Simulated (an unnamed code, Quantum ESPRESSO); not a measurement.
# 2H-TaSSe, 1 layer: response to a perpendicular field, part 6 of 6

Aim: how 2H-TaSSe, 1 layer screens a field along its normal, and what the field does to its bands.

Quantum ESPRESSO 7.5; plane-wave DFT, PBE, GBRV ultrasoft pseudopotentials; geometry and cross-check by the unnamed code with PAW datasets.

So far. Step 14 (Density by pp.x): The density integrates to 25.000 electrons, as the 25 of the input ask. Step 19 (The same in the unnamed code: field 0.1 V/Å): At 0.1 V/Å the unnamed code's dipole is 0.0155 e Å against 0.0156 from pw.x.

## (22) Self-consistent run, with diagonalization = cg and conv_thr = 1e-05

A sensitivity test on the input.

Level of this step: plane-wave DFT, PBE, GBRV ultrasoft pseudopotentials (Quantum ESPRESSO 7.5).

f1.w0.in reads:

```
&control
  prefix = 'f1.w0'
  outdir = './out'
  pseudo_dir = './pseudo'
  calculation = 'scf'
  tprnfor = .true.
  tefield = .true.
  dipfield = .true.
/
&system
  ibrav = 0
  nat = 3
  ntyp = 3
  ecutwfc = 40
  ecutrho = 200
  occupations = 'smearing'
  smearing = 'fd'
  degauss = 0.004
  edir = 3
  emaxpos = 0.97
  eopreg = 0.04
  eamp = 0.00194469
/
&electrons
  conv_thr = 1e-05
  mixing_beta = 0.4
  electron_maxstep = 120
  mixing_mode = 'plain'
  diagonalization = 'cg'
/
ATOMIC_SPECIES
  Se  78.9710  se_pbe_v1.uspp.F.UPF
  Ta  180.9479  ta_pbe_v1.uspp.F.UPF
  S   32.0600  s_pbe_v1.4.uspp.F.UPF
CELL_PARAMETERS angstrom
  3.40645502564824 0.00000000000000 0.00000000000000
  -1.70322751282412 2.95007658906055 0.00000000000000
  0.00000000000000 0.00000000000000 20.62453841440000
ATOMIC_POSITIONS crystal
  Se  0.333333333333 0.666666666667 0.421639281170
  Ta  -0.000000000000 -0.000000000000 0.505313198935
  S   0.333333333333 0.666666666667 0.578415094595
K_POINTS automatic
  12 12 1 0 0 0
```

On the command line:

```bash
$ OMP_NUM_THREADS=1 mpirun -n 4 pw.x -nk 4 -in f1.w0.in > f1.w0.out
```

Log:

```text
[banner, memory and clock lines left out]
Program PWSCF v.7.5 starts
[citation notice left out]

[...]
bravais-lattice index     =            0
     lattice parameter (alat)  =       6.4373  a.u.
     unit-cell volume          =    1398.6749 (a.u.)^3
     number of atoms/cell      =            3
     number of atomic types    =            3
     number of electrons       =        25.00
     number of Kohn-Sham states=           17
     kinetic-energy cutoff     =      40.0000  Ry
     charge density cutoff     =     200.0000  Ry
     scf convergence threshold =      1.0E-05
     mixing beta               =       0.4000
     number of iterations used =            8  plain     mixing
     Exchange-correlation=  SLA  PW   PBX  PBC
                           (   1   4   3   4   0   0   0)

[...]
PseudoPot. # 1 for Se read from file:
     ./pseudo/se_pbe_v1.uspp.F.UPF
     Pseudo is Ultrasoft + core correction, Zval =  6.0
     Generated by new atomic code, or converted to UPF format
     Using radial grid of  877 points,  6 beta functions with:
                l(1) =   0
                l(2) =   0
                l(3) =   1
                l(4) =   1
                l(5) =   2
                l(6) =   2
     Q(r) pseudized with  8 coefficients,  rinner =    1.300   1.300   1.300
                                                       1.300   1.300

     PseudoPot. # 2 for Ta read from file:
     ./pseudo/ta_pbe_v1.uspp.F.UPF
     Pseudo is Ultrasoft + core correction, Zval = 13.0
     Generated by new atomic code, or converted to UPF format
     Using radial grid of  921 points,  7 beta functions with:
                l(1) =   0
                l(2) =   0
                l(3) =   1
                l(4) =   1
                l(5) =   2
                l(6) =   2
                l(7) =   3
     Q(r) pseudized with  6 coefficients,  rinner =    1.300   1.300   1.300
                                                       1.300   1.300   1.300
                                                       1.300

     PseudoPot. # 3 for S  read from file:
     ./pseudo/s_pbe_v1.4.uspp.F.UPF
     Pseudo is Ultrasoft + core correction, Zval =  6.0
     Generated by new atomic code, or converted to UPF format
     Using radial grid of  907 points,  6 beta functions with:
                l(1) =   0
                l(2) =   0
                l(3) =   1
                l(4) =   1
                l(5) =   2
                l(6) =   2
     Q(r) pseudized with  8 coefficients,  rinner =    1.300   1.300   1.300
                                                       1.300   1.300

     atomic species   valence    mass     pseudopotential
     Se                6.00    78.97100     Se( 1.00)
     Ta               13.00   180.94790     Ta( 1.00)
     S                 6.00    32.06000     S ( 1.00)

     No symmetry found

[...]
number of k points=    74  Fermi-Dirac smearing, width (Ry)=  0.0040
[...]
Dense  grid:    66913 G-vectors     FFT dimensions: (  30,  30, 180)

     Smooth grid:    47743 G-vectors     FFT dimensions: (  25,  25, 160)

     Initial potential from superposition of free atoms

     starting charge      24.9988, renormalised to      25.0000

     negative rho (up, down):  9.245E-02 0.000E+00

     Adding external electric field

     Computed dipole along edir(3) :
        Dipole               -0.0000 Ry au,         -0.0000 Debye
        Dipole field         -0.0000 Ry au,

        E field amplitude [Ha a.u.]:  1.9447E-03
        Potential amp.        0.1455 Ry
        Total length         37.4157 bohr

     Starting wfcs are   21 randomized atomic wfcs

     Self-consistent Calculation

     iteration #  1     ecut=    40.00 Ry     beta= 0.40
     CG style diagonalization
     ethr =  1.00E-02,  avg # of iterations =  2.7

     Threshold (ethr) on eigenvalues was too large:
     Diagonalizing with lowered threshold

     CG style diagonalization
     ethr =  4.63E-04,  avg # of iterations =  2.1

     negative rho (up, down):  9.381E-02 0.000E+00

     Adding external electric field

     Computed dipole along edir(3) :
        Dipole                0.0398 Ry au,          0.1010 Debye
        Dipole field          0.0004 Ry au,

        E field amplitude [Ha a.u.]:  1.9447E-03
        Potential amp.        0.1188 Ry
        Total length         37.4157 bohr

     total energy              =    -209.76734397 Ry
     estimated scf accuracy    <       0.11608194 Ry

     iteration #  2     ecut=    40.00 Ry     beta= 0.40
[...]
negative rho (up, down):  9.464E-02 0.000E+00

[...]
Dipole               -0.0426 Ry au,         -0.1082 Debye
[...]
E field amplitude [Ha a.u.]:  1.9447E-03
[...]
total energy              =    -209.77881240 Ry
     estimated scf accuracy    <       0.03447200 Ry

     iteration #  3     ecut=    40.00 Ry     beta= 0.40
[...]
negative rho (up, down):  9.518E-02 0.000E+00

[...]
Dipole                0.1041 Ry au,          0.2645 Debye
[...]
E field amplitude [Ha a.u.]:  1.9447E-03
[...]
total energy              =    -209.78061083 Ry
     estimated scf accuracy    <       0.03384933 Ry

     iteration #  4     ecut=    40.00 Ry     beta= 0.40
[...]
negative rho (up, down):  9.557E-02 0.000E+00

[...]
Dipole                0.0220 Ry au,          0.0559 Debye
[...]
E field amplitude [Ha a.u.]:  1.9447E-03
[...]
total energy              =    -209.78392483 Ry
     estimated scf accuracy    <       0.02904974 Ry

     iteration #  5     ecut=    40.00 Ry     beta= 0.40
[...]
negative rho (up, down):  9.639E-02 0.000E+00

[...]
Dipole                0.0235 Ry au,          0.0598 Debye
[...]
E field amplitude [Ha a.u.]:  1.9447E-03
[...]
total energy              =    -209.78674125 Ry
     estimated scf accuracy    <       0.00087710 Ry

     iteration #  6     ecut=    40.00 Ry     beta= 0.40
[...]
negative rho (up, down):  9.650E-02 0.000E+00

[...]
Dipole                0.0285 Ry au,          0.0726 Debye
[...]
E field amplitude [Ha a.u.]:  1.9447E-03
[...]
total energy              =    -209.78686226 Ry
     estimated scf accuracy    <       0.00009306 Ry

     iteration #  7     ecut=    40.00 Ry     beta= 0.40
[...]
negative rho (up, down):  9.658E-02 0.000E+00

[...]
Dipole                0.0323 Ry au,          0.0821 Debye
[...]
E field amplitude [Ha a.u.]:  1.9447E-03
[...]
End of self-consistent calculation

          k = 0.0000 0.0000 0.0000 (  6031 PWs)   bands (ev):

   -69.2298 -35.6836 -35.6058 -35.6058 -15.0959 -13.7413  -6.5578  -3.5234
    -3.5234  -2.7041  -1.9757  -1.9757  -0.1270   2.1231   2.1231   2.2508
     2.2508

          k = 0.0000 0.0962 0.0000 (  6013 PWs)   bands (ev):

   -69.2291 -35.6805 -35.6217 -35.6094 -15.0058 -13.7075  -6.4436  -3.8247
    -3.4753  -2.8534  -2.0986  -2.0358  -0.2204   1.9156   2.1242   2.1607
     2.3299

[...]
the Fermi energy is    -1.0490 ev

!    total energy              =    -209.78688963 Ry
     estimated scf accuracy    <       0.00000666 Ry
     smearing contrib. (-TS)   =      -0.00180942 Ry
     internal energy E=F+TS    =    -209.78508021 Ry

     The total energy is F=E-TS. E is the sum of the following terms:
     one-electron contribution =    -918.29070243 Ry
     hartree contribution      =     458.86331145 Ry
     xc contribution           =     -80.40211510 Ry
     ewald contribution        =     330.04454209 Ry
     electric field correction =      -0.00011621 Ry

     convergence has been achieved in   7 iterations

     negative rho (up, down):  9.658E-02 0.000E+00

     Forces acting on atoms (cartesian axes, Ry/au):

     atom    1 type  1   force =     0.00001051    0.00002513   -0.00040064
     atom    2 type  2   force =    -0.00002788   -0.00004146    0.00041222
     atom    3 type  3   force =     0.00001737    0.00001633   -0.00001157

     Total force =     0.000578     Total SCF correction =     0.004302
     SCF correction compared to forces is large: reduce conv_thr to get better values

[...]
```

The changed values were drawn from a wide range, not chosen for quality; the comparison shows what they did here together.

Beside the run it was changed from:

```tsv
quantity	this run	unchanged run	difference
dipole along the normal (e·Å)	0.01709	0.01555	0.0015
free energy (eV)	-2854.296	-2854.296	1.7e-4
SCF iterations	7	8
```

The free energy moves by +0.057 meV an atom.

This run starts from superposed atoms, the unchanged one from a saved density, so their iteration counts don't compare.

Of the changes, the loose conv_thr is the one that can move converged levels.

The physical values in this table move by up to 9.9 %.

## (23) Ground state, with mixing_beta = 0.3

Another try, with an input changed as a hurried user might.

f1.bad.in reads:

```
&control
  prefix = 'f1.bad'
  outdir = './out'
  pseudo_dir = './pseudo'
  calculation = 'scf'
  tprnfor = .true.
  tefield = .true.
  dipfield = .true.
  mixing_beta = 0.3
/
&system
  ibrav = 0
  nat = 3
  ntyp = 3
  ecutwfc = 40
  ecutrho = 200
  occupations = 'smearing'
  smearing = 'fd'
  degauss = 0.004
  edir = 3
  emaxpos = 0.97
  eopreg = 0.04
  eamp = 0.00194469
/
&electrons
  conv_thr = 1e-09
  mixing_beta = 0.4
  electron_maxstep = 60
  mixing_mode = 'plain'
/
ATOMIC_SPECIES
  Se  78.9710  se_pbe_v1.uspp.F.UPF
  Ta  180.9479  ta_pbe_v1.uspp.F.UPF
  S   32.0600  s_pbe_v1.4.uspp.F.UPF
CELL_PARAMETERS angstrom
  3.40645502564824 0.00000000000000 0.00000000000000
  -1.70322751282412 2.95007658906055 0.00000000000000
  0.00000000000000 0.00000000000000 20.62453841440000
ATOMIC_POSITIONS crystal
  Se  0.333333333333 0.666666666667 0.421639281170
  Ta  -0.000000000000 -0.000000000000 0.505313198935
  S   0.333333333333 0.666666666667 0.578415094595
K_POINTS automatic
  12 12 1 0 0 0
```

On the command line:

```bash
$ OMP_NUM_THREADS=1 mpirun -n 4 pw.x -nk 4 -in f1.bad.in > f1.bad.out
```

Log:

```text
[banner, memory and clock lines left out]
Program PWSCF v.7.5 starts

          URL

 %%%%%%%%%%%%%%%%%%%%%%%%%%%%%%%%%%%%%%%%%%%%%%%%%%%%%%%%%%%%%%%%%%%%%%%%%%%%%%
     Error in routine  read_namelists (1):
      bad line in namelist &control: "  mixing_beta = 0.3" (error could be in the previous line)
 %%%%%%%%%%%%%%%%%%%%%%%%%%%%%%%%%%%%%%%%%%%%%%%%%%%%%%%%%%%%%%%%%%%%%%%%%%%%%%

     stopping ...
[the rest left out]
```

The program refused the input before any cycle.

The program's message: “Error in routine  read_namelists (1): bad line in namelist &control: "  mixing_beta = 0.3" (error could be in the previous line)”

The change that led to it: control.mixing_beta = 0.3.

The message: “read_namelists (1): bad line in namelist &control: " mixing_beta = 0.3" (error could be in the previous line)”. The key doesn't belong in &control, and its own namelist already sets it; the stray line has to go.

## (24) By hand

α = Δp/E = (0.01555 − (-0.01397)) e Å / 0.1 V/Å = 0.2952 e Å²/V; times e/(4πε₀) = 14.40 V Å this is 4.251 Å³. With A = 10.049 Å², 4πα/A = 5.316 Å.

## (25) Summary of results

```
polarisability along the normal, a cell : 4.25 Å³
sheet polarisability 4πα/A              : 5.32 Å
dipole without a field                  : -0.014 e·Å
```

What this shows: The sheet answers a field with a polarisability of 4.25 Å³ a cell, or 4πα/A = 5.32 Å (PBE, GBRV ultrasoft). In pw.x the dipole follows the field linearly over the range tried. A perfect conductor 5.32 Å thick would screen alike; the outer atoms lie 3.23 Å apart. At 0.1 V/Å the sheet takes 0.532 eV off the potential drop. Quantum ESPRESSO and the unnamed code give 4.251 and 4.245 Å³ for the polarisability (pw.x from 0 and 0.1 V/Å, the unnamed code from ±0.1 V/Å), which agree. The ions stay at their zero-field places, so this is the electrons' response alone. Without a field the sheet has no gap. Spin-orbit coupling is left out; depending on the atoms that carry the levels of interest, it can split and shift them by tenths of an eV to an eV or more. The runs have no spin polarisation although the electron count is odd.

[Logs are printed without paths, hosts, clocks, repeated set-up lines and the standing remarks that a program may print on its own settings, such as how far it seeks lower states.]

[Hosts, paths, dates, database ids (printed as entryN), source tags and the programs' standing remarks are cut or masked in the printed files.]

[Maps of the electrostatic potential energy from the unnamed code leave out the sawtooth potential of an applied field or a dipole correction, so their vacuum need not be flat; planar profiles and work functions include it.]
